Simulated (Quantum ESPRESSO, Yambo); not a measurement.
# Beyond one shot: TiO2 (1T monolayer), part 2 of 2

How far does self-consistency move the gap of TiO2 (1T monolayer)?

Quantum ESPRESSO 7.5 and Yambo 5.3.0; PBE and many-body steps on it, plane waves. Known limits of the many-body steps: not at the basis limit.

So far. Step 5 (evGW0, cycle 1): Against G0W0 in Yambo (9×9×1 mesh, 42 bands, screening to 74.8 eV, Godby-Needs plasmon pole), the gap moves by +0.611 eV. Step 6 (evGW0, cycle 2): Against the cycle before, the gap moves by +0.130 eV.

## (7) evGW0, cycle 3

Level of this step: evGW0 on PBE, plane waves, norm-conserving pseudopotentials (Yambo).

gw4.in reads:

```
HF_and_locXC
gw0
dyson
ppa
em1d
rim_cut
rim_w
RandQpts= 3000000
RandGvec= 100 RL
CUTGeo= "slab z"
RandGvecW= 9 RL
EXXRLvcs= 76 Ry
VXCRLvcs= 304 Ry
Chimod= "HARTREE"
% BndsRnXp
 1 | 42 |
%
NGsBlkXp= 5.5 Ry
% LongDrXp
 1 | 1 | 0 |
%
% GbndRnge
 1 | 42 |
%
DysSolver= "n"
ExtendOut
PPAPntXp= 27.21138 eV
% QPkrange
 1 | 12 | 7 | 17 |
%
GfnQPdb= "E < ./gw3_fix/ndb.QP"
```

The run is started by

```bash
$ OMP_NUM_THREADS=1 mpirun -n 4 yambo -F gw4.in -J gw4,gw1_W -C gw4 > gw4.log
```

Log:

```text
 Yambo, version 5.3.0

 [02] CORE Variables Setup
 =========================

  [... cell, symmetries and grids as in the set-up ...]

  [02.05] Energies & Occupations
  ==============================

  [X] === General ===
  [X] Electronic Temperature                        :  0.000000  0.000000 [eV K]
  [X] Bosonic    Temperature                        :  0.000000  0.000000 [eV K]
  [X] Finite Temperature mode                       : no
  [X] El. density                                   :  0.22159E+24 [cm-3]
[...]
Sx RL components                                 :   8203

  QP @ state[ 1 ] K range                          :   1  12
  QP @ state[ 1 ] b range                          :   7  17
  GF energies kind                                 : Perdew, Burke & Ernzerhof(X)+Perdew, Burke & Ernzerhof(C)+ E < ./gw1/ndb.QP + @E Fit+ E < ./gw2_fix/
  GF WF`s kind                                     : Perdew, Burke & Ernzerhof(X)+Perdew, Burke & Ernzerhof(C)
  Xs energies kind                                 : Perdew, Burke & Ernzerhof(X)+Perdew, Burke & Ernzerhof(C)
  Xs WF`s kind                                     : Perdew, Burke & Ernzerhof(X)+Perdew, Burke & Ernzerhof(C)

 [16] Game Over & Game summary
```

This step gave:

```
quasiparticle gap on the mesh                         : 6.128 eV
gap of the density functional on the mesh             : 2.780 eV
k of the valence top                                  : 0.1111, 0.2222, 0
k of the conduction bottom                            : 0, 0, 0
least direct quasiparticle gap on the computed points : 6.204 eV
```

Against the cycle before, the gap moves by +0.027 eV.

The program's own table gives 6.772 eV, which is too large where the input levels are shifted: this version takes Σc at the unshifted level E₀, yet steps from the shifted one. The value above is the Newton step from E₀, E₀ + Z(Σc + Σx − Vxc), rebuilt from the printed columns.

## (8) evGW0, cycle 4

gw5.in, as its differences from gw4.in of step 7:

```diff
@@ -30,2 +30,2 @@
 %
-GfnQPdb= "E < ./gw3_fix/ndb.QP"
+GfnQPdb= "E < ./gw4_fix/ndb.QP"
```

The run is started by

```bash
$ OMP_NUM_THREADS=1 mpirun -n 4 yambo -F gw5.in -J gw5,gw1_W -C gw5 > gw5.log
```

Log:

```text
 Yambo, version 5.3.0

 [02] CORE Variables Setup
 =========================

  [... cell, symmetries and grids as in the set-up ...]

  [02.05] Energies & Occupations
  ==============================

  [X] === General ===
  [X] Electronic Temperature                        :  0.000000  0.000000 [eV K]
  [X] Bosonic    Temperature                        :  0.000000  0.000000 [eV K]
  [X] Finite Temperature mode                       : no
  [X] El. density                                   :  0.22159E+24 [cm-3]
[...]
Sx RL components                                 :   8203

  QP @ state[ 1 ] K range                          :   1  12
  QP @ state[ 1 ] b range                          :   7  17
  GF energies kind                                 : Perdew, Burke & Ernzerhof(X)+Perdew, Burke & Ernzerhof(C)+ E < ./gw1/ndb.QP + @E Fit+ E < ./gw2_fix/
  GF WF`s kind                                     : Perdew, Burke & Ernzerhof(X)+Perdew, Burke & Ernzerhof(C)
  Xs energies kind                                 : Perdew, Burke & Ernzerhof(X)+Perdew, Burke & Ernzerhof(C)
  Xs WF`s kind                                     : Perdew, Burke & Ernzerhof(X)+Perdew, Burke & Ernzerhof(C)

 [16] Game Over & Game summary
```

Numbers from this step:

```yaml
quasiparticle_gap_on_the_mesh: 6.133 eV
gap_of_the_density_functional_on_the_mesh: 2.780 eV
k_of_the_valence_top: 0.1111, 0.2222, 0
k_of_the_conduction_bottom: 0, 0, 0
least_direct_quasiparticle_gap_on_the_computed_points: 6.210 eV
```

Against the cycle before, the gap moves by +0.006 eV.

The program's own table gives 6.782 eV, which is too large where the input levels are shifted: this version takes Σc at the unshifted level E₀, yet steps from the shifted one. The value above is the Newton step from E₀, E₀ + Z(Σc + Σx − Vxc), rebuilt from the printed columns.

## (9) evGW, cycle 1

This step: evGW on PBE, plane waves, norm-conserving pseudopotentials.

gw6.in, as its differences from gw5.in of step 8:

```diff
@@ -30,2 +30,3 @@
 %
-GfnQPdb= "E < ./gw4_fix/ndb.QP"
+GfnQPdb= "E < ./gw1/ndb.QP"
+XfnQPdb= "E < ./gw1/ndb.QP"
```

The run is started by

```bash
$ OMP_NUM_THREADS=1 mpirun -n 4 yambo -F gw6.in -J gw6 -C gw6 > gw6.log
```

Log:

```text
 Yambo, version 5.3.0

 [02] CORE Variables Setup
 =========================

  [... cell, symmetries and grids as in the set-up ...]

  [02.05] Energies & Occupations
  ==============================

  [X] === General ===
  [X] Electronic Temperature                        :  0.000000  0.000000 [eV K]
  [X] Bosonic    Temperature                        :  0.000000  0.000000 [eV K]
  [X] Finite Temperature mode                       : no
  [X] El. density                                   :  0.22159E+24 [cm-3]
[...]
Sx RL components                                 :   8203

  QP @ state[ 1 ] K range                          :   1  12
  QP @ state[ 1 ] b range                          :   7  17
  GF energies kind                                 : Perdew, Burke & Ernzerhof(X)+Perdew, Burke & Ernzerhof(C)+ E < ./gw1/ndb.QP + @E Fit
  GF WF`s kind                                     : Perdew, Burke & Ernzerhof(X)+Perdew, Burke & Ernzerhof(C)
  Xs energies kind                                 : Perdew, Burke & Ernzerhof(X)+Perdew, Burke & Ernzerhof(C)
  Xs WF`s kind                                     : Perdew, Burke & Ernzerhof(X)+Perdew, Burke & Ernzerhof(C)

 [18] Game Over & Game summary
```

This step gave:

* quasiparticle gap on the mesh: 6.690 eV
* gap of the density functional on the mesh: 2.780 eV
* k of the valence top: 0.1111, 0.2222, 0
* k of the conduction bottom: 0, 0, 0
* least direct quasiparticle gap on the computed points: 6.747 eV

Against G0W0 in Yambo (9×9×1 mesh, 42 bands, screening to 74.8 eV, Godby-Needs plasmon pole), the gap moves by +1.331 eV.

The program's own table gives 7.142 eV, which is too large where the input levels are shifted: this version takes Σc at the unshifted level E₀, yet steps from the shifted one. The value above is the Newton step from E₀, E₀ + Z(Σc + Σx − Vxc), rebuilt from the printed columns.

## (10) evGW, cycle 2

gw7.in, as its differences from gw6.in of step 9:

```diff
@@ -30,3 +30,3 @@
 %
-GfnQPdb= "E < ./gw1/ndb.QP"
-XfnQPdb= "E < ./gw1/ndb.QP"
+GfnQPdb= "E < ./gw6_fix/ndb.QP"
+XfnQPdb= "E < ./gw6_fix/ndb.QP"
```

The run is started by

```bash
$ OMP_NUM_THREADS=1 mpirun -n 4 yambo -F gw7.in -J gw7 -C gw7 > gw7.log
```

Log:

```text
 Yambo, version 5.3.0

 [02] CORE Variables Setup
 =========================

  [... cell, symmetries and grids as in the set-up ...]

  [02.05] Energies & Occupations
  ==============================

  [X] === General ===
  [X] Electronic Temperature                        :  0.000000  0.000000 [eV K]
  [X] Bosonic    Temperature                        :  0.000000  0.000000 [eV K]
  [X] Finite Temperature mode                       : no
  [X] El. density                                   :  0.22159E+24 [cm-3]
[...]
Sx RL components                                 :   8203

  QP @ state[ 1 ] K range                          :   1  12
  QP @ state[ 1 ] b range                          :   7  17
  GF energies kind                                 : Perdew, Burke & Ernzerhof(X)+Perdew, Burke & Ernzerhof(C)+ E < ./gw1/ndb.QP + @E Fit+ E < ./gw6_fix/
  GF WF`s kind                                     : Perdew, Burke & Ernzerhof(X)+Perdew, Burke & Ernzerhof(C)
  Xs energies kind                                 : Perdew, Burke & Ernzerhof(X)+Perdew, Burke & Ernzerhof(C)
  Xs WF`s kind                                     : Perdew, Burke & Ernzerhof(X)+Perdew, Burke & Ernzerhof(C)

 [18] Game Over & Game summary
```

This step gave:

| Item | Value |
| --- | --- |
| quasiparticle gap on the mesh | 7.228 eV |
| gap of the density functional on the mesh | 2.780 eV |
| k of the valence top | 0.1111, 0.2222, 0 |
| k of the conduction bottom | 0, 0, 0 |
| least direct quasiparticle gap on the computed points | 7.274 eV |

Against the cycle before, the gap moves by +0.538 eV.

The program's own table gives 7.818 eV, which is too large where the input levels are shifted: this version takes Σc at the unshifted level E₀, yet steps from the shifted one. The value above is the Newton step from E₀, E₀ + Z(Σc + Σx − Vxc), rebuilt from the printed columns.

## (11) evGW, cycle 3

gw8.in, as its differences from gw7.in of step 10:

```diff
@@ -30,3 +30,3 @@
 %
-GfnQPdb= "E < ./gw6_fix/ndb.QP"
-XfnQPdb= "E < ./gw6_fix/ndb.QP"
+GfnQPdb= "E < ./gw7_fix/ndb.QP"
+XfnQPdb= "E < ./gw7_fix/ndb.QP"
```

The run is started by

```bash
$ OMP_NUM_THREADS=1 mpirun -n 4 yambo -F gw8.in -J gw8 -C gw8 > gw8.log
```

Log:

```text
 Yambo, version 5.3.0

 [02] CORE Variables Setup
 =========================

  [... cell, symmetries and grids as in the set-up ...]

  [02.05] Energies & Occupations
  ==============================

  [X] === General ===
  [X] Electronic Temperature                        :  0.000000  0.000000 [eV K]
  [X] Bosonic    Temperature                        :  0.000000  0.000000 [eV K]
  [X] Finite Temperature mode                       : no
  [X] El. density                                   :  0.22159E+24 [cm-3]
[...]
Sx RL components                                 :   8203

  QP @ state[ 1 ] K range                          :   1  12
  QP @ state[ 1 ] b range                          :   7  17
  GF energies kind                                 : Perdew, Burke & Ernzerhof(X)+Perdew, Burke & Ernzerhof(C)+ E < ./gw1/ndb.QP + @E Fit+ E < ./gw6_fix/
  GF WF`s kind                                     : Perdew, Burke & Ernzerhof(X)+Perdew, Burke & Ernzerhof(C)
  Xs energies kind                                 : Perdew, Burke & Ernzerhof(X)+Perdew, Burke & Ernzerhof(C)
  Xs WF`s kind                                     : Perdew, Burke & Ernzerhof(X)+Perdew, Burke & Ernzerhof(C)

 [18] Game Over & Game summary
```

This step gave:

```
quasiparticle gap on the mesh                         : 7.419 eV
gap of the density functional on the mesh             : 2.780 eV
k of the valence top                                  : 0.1111, 0.2222, 0
k of the conduction bottom                            : 0, 0, 0
least direct quasiparticle gap on the computed points : 7.461 eV
```

Against the cycle before, the gap moves by +0.191 eV.

The program's own table gives 8.055 eV, which is too large where the input levels are shifted: this version takes Σc at the unshifted level E₀, yet steps from the shifted one. The value above is the Newton step from E₀, E₀ + Z(Σc + Σx − Vxc), rebuilt from the printed columns.

## (12) evGW, cycle 4

gw9.in, as its differences from gw8.in of step 11:

```diff
@@ -30,3 +30,3 @@
 %
-GfnQPdb= "E < ./gw7_fix/ndb.QP"
-XfnQPdb= "E < ./gw7_fix/ndb.QP"
+GfnQPdb= "E < ./gw8_fix/ndb.QP"
+XfnQPdb= "E < ./gw8_fix/ndb.QP"
```

The run is started by

```bash
$ OMP_NUM_THREADS=1 mpirun -n 4 yambo -F gw9.in -J gw9 -C gw9 > gw9.log
```

Log:

```text
 Yambo, version 5.3.0

 [02] CORE Variables Setup
 =========================

  [... cell, symmetries and grids as in the set-up ...]

  [02.05] Energies & Occupations
  ==============================

  [X] === General ===
  [X] Electronic Temperature                        :  0.000000  0.000000 [eV K]
  [X] Bosonic    Temperature                        :  0.000000  0.000000 [eV K]
  [X] Finite Temperature mode                       : no
  [X] El. density                                   :  0.22159E+24 [cm-3]
[...]
Sx RL components                                 :   8203

  QP @ state[ 1 ] K range                          :   1  12
  QP @ state[ 1 ] b range                          :   7  17
  GF energies kind                                 : Perdew, Burke & Ernzerhof(X)+Perdew, Burke & Ernzerhof(C)+ E < ./gw1/ndb.QP + @E Fit+ E < ./gw6_fix/
  GF WF`s kind                                     : Perdew, Burke & Ernzerhof(X)+Perdew, Burke & Ernzerhof(C)
  Xs energies kind                                 : Perdew, Burke & Ernzerhof(X)+Perdew, Burke & Ernzerhof(C)
  Xs WF`s kind                                     : Perdew, Burke & Ernzerhof(X)+Perdew, Burke & Ernzerhof(C)

 [18] Game Over & Game summary
```

This step gave:

| Item | Value |
| --- | --- |
| quasiparticle gap on the mesh | 7.484 eV |
| gap of the density functional on the mesh | 2.780 eV |
| k of the valence top | 0.1111, 0.2222, 0 |
| k of the conduction bottom | 0, 0, 0 |
| least direct quasiparticle gap on the computed points | 7.525 eV |

Against the cycle before, the gap moves by +0.065 eV.

The program's own table gives 8.135 eV, which is too large where the input levels are shifted: this version takes Σc at the unshifted level E₀, yet steps from the shifted one. The value above is the Newton step from E₀, E₀ + Z(Σc + Σx − Vxc), rebuilt from the printed columns.

## (13) Side by side

```tsv
run	mesh	bands	screening cutoff (eV)	DFT gap (eV)	gap on the mesh (eV)	direct (eV)
G0W0	9×9×1	42	74.8	2.780	5.360	5.445
evGW0, cycle 1	9×9×1	42	74.8	2.780	5.971	6.049
evGW0, cycle 2	9×9×1	42	74.8	2.780	6.101	6.177
evGW0, cycle 3	9×9×1	42	74.8	2.780	6.128	6.204
evGW0, cycle 4	9×9×1	42	74.8	2.780	6.133	6.210
evGW, cycle 1	9×9×1	42	74.8	2.780	6.690	6.747
evGW, cycle 2	9×9×1	42	74.8	2.780	7.228	7.274
evGW, cycle 3	9×9×1	42	74.8	2.780	7.419	7.461
evGW, cycle 4	9×9×1	42	74.8	2.780	7.484	7.525
```

## (14) Summary of results

```json
{
 "G0W0": "5.360 eV",
 "evGW0, cycle 1": "5.971 eV",
 "evGW0, cycle 2": "6.101 eV",
 "evGW0, cycle 3": "6.128 eV",
 "evGW0, cycle 4": "6.133 eV",
 "evGW, cycle 1": "6.690 eV",
 "evGW, cycle 2": "7.228 eV",
 "evGW, cycle 3": "7.419 eV",
 "evGW, cycle 4": "7.484 eV",
 "known limits": "not at the basis limit"
}
```

**Reading.** evGW0 ends at 6.13 eV, +0.77 eV from G0W0, after 4 cycles; the last moved the gap by 0.006 eV. evGW ends at 7.48 eV, +2.12 eV from G0W0, after 4 cycles; the last moved the gap by 0.065 eV, so the loop had not settled. Bands and cutoff are finite, so the gap is not at the basis limit. The miss can reach some tenths of an eV and take either sign; the mesh is an error of its own.

[Paths, hosts, dates, memory and timing lines, banners, echoed tables and standing remarks are left out of the program output.]

[Logs are printed without paths, hosts, clocks, repeated set-up lines and the standing remarks that a program may print on its own settings, such as how far it seeks lower states.]

[Runs of the session that timed out or met a known fault of the program may be left out.]

[Hosts, paths, dates, database ids (printed as entryN), source tags and the programs' standing remarks are cut or masked in the printed files.]
